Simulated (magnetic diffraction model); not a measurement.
# Which magnetic order? Er2AlV2Si2

Space group C2/m (no. 12), a = 9.8490 Å, b = 3.9520 Å, c = 6.4940 Å, β = 100.72°.

| site | atom | x | y | z |
| --- | --- | --- | --- | --- |
| 4i | Er | 0.8833 | 1/2 | 0.6695 |
| 4i | V | 0.6926 | 0 | 0.8674 |
| 4i | Si | 0.9101 | 0 | 0.3678 |
| 2a | Al | 0 | 0 | 0 |

The compound is invented for this exercise: a known structure type with other elements, its cell scaled to their sizes and not relaxed.

Only Er is taken to order (form factors of Er3+); orders and moment sizes are assumed, and not adapted to the symmetry. Radiation: neutrons of λ = 4.2 Å, 3° to 80°; isotropic B of 0.12 Å² (Er), 0.21 Å² (V), 0.17 Å² (Si) and 0.21 Å² (Al). The intensities are simulated: I ∝ L Σ (|F_N|² + |F_M⊥|²) for unpolarised neutrons, with F_M = 2.695 fm/μB × Σ f(s) S exp(2πi Q·r) exp(−B s²) at Q = H ± k (one set where k and −k are equivalent), only the part normal to Q counting and L = 1/(sin²θ cos θ). For collinear order S is the moment m, which repeats by lattice and centring translations R with the sign exp(−2πi k·R). Form factors are spin-only for 3d ions and dipole or tabulated for f ions, scattering lengths are Sears's of 1992, and absorption is left out. A label names one of the reflections at its angle. The strongest nuclear line in the range is 100, and lines under 0.2 are left out.

Above the ordering temperature:

```csv
2θ (°),index,I
38.43,(0 0 1),100.0
51.45,(2 0 0),48.7
59.14,(2 0 -1),37.9
70.06,(1 1 0),0.5
72.52,(2 0 1),20.8
79.77,(1 1 -1),43.9
```

Below it (cell unchanged):

| 2θ (°) | I |
| --- | --- |
| 25.07 | 1222.8 |
| 38.43 | 100.0 |
| 42.07 | 955.1 |
| 50.50 | 76.2 |
| 51.45 | 48.7 |
| 59.14 | 37.9 |
| 70.06 | 0.5 |
| 72.52 | 20.8 |
| 77.37 | 150.3 |
| 79.77 | 43.9 |

**Question.** Find the propagation vector, then choose among these models:
A. collinear moments along [101], 6.7 μB on Er; signs + at (0.8833, 1/2, 0.6695), − at (0.6167, 0, 0.3305)
B. collinear moments along [010], 6.7 μB on Er; signs + at (0.8833, 1/2, 0.6695), + at (0.6167, 0, 0.3305)
C. collinear moments along [010], 6.7 μB on Er; signs + at (0.8833, 1/2, 0.6695), − at (0.6167, 0, 0.3305)
D. collinear moments along [101], 6.7 μB on Er; signs + at (0.8833, 1/2, 0.6695), + at (0.6167, 0, 0.3305)

The new lines index as (1 0 0) at 25.07°, (1 0 -1) at 42.07°, (1 0 1) at 50.50° and (0 1 1) at 77.37°, that is as H ± k with k = (0 1 0). The indices are whole but break the lattice centring, so the moments reverse under a centring translation, those with k·t a half-integer.

Magnetic intensity, observed (below minus above) and for each model:

| 2θ (°) | index | observed | A | B | C | D |
| --- | --- | --- | --- | --- | --- | --- |
| 25.07 | (1 0 0) | 1222.8 | 283.9 | 1222.8 | 1507.0 | 230.3 |
| 42.07 | (1 0 -1) | 955.1 | 51.2 | 955.1 | 51.2 | 955.1 |
| 50.50 | (1 0 1) | 76.2 | 102.7 | 76.2 | 642.0 | 12.2 |
| 64.20 | (0 1 0) | <0.2 | 473.1 | <0.2 | <0.2 | <0.2 |
| 77.37 | (0 1 1) | 150.3 | 150.1 | 150.3 | 46.1 | 489.1 |

Model B matches.

The absence at (0 1 0) is telling: the sublattices cancel there.

The structure used: k = (0 1 0), collinear moments along [010], 6.7 μB on Er; signs + at (0.8833, 1/2, 0.6695), + at (0.6167, 0, 0.3305).

[Logs are printed without paths, hosts, clocks, repeated set-up lines and the standing remarks that a program may print on its own settings, such as how far it seeks lower states.]
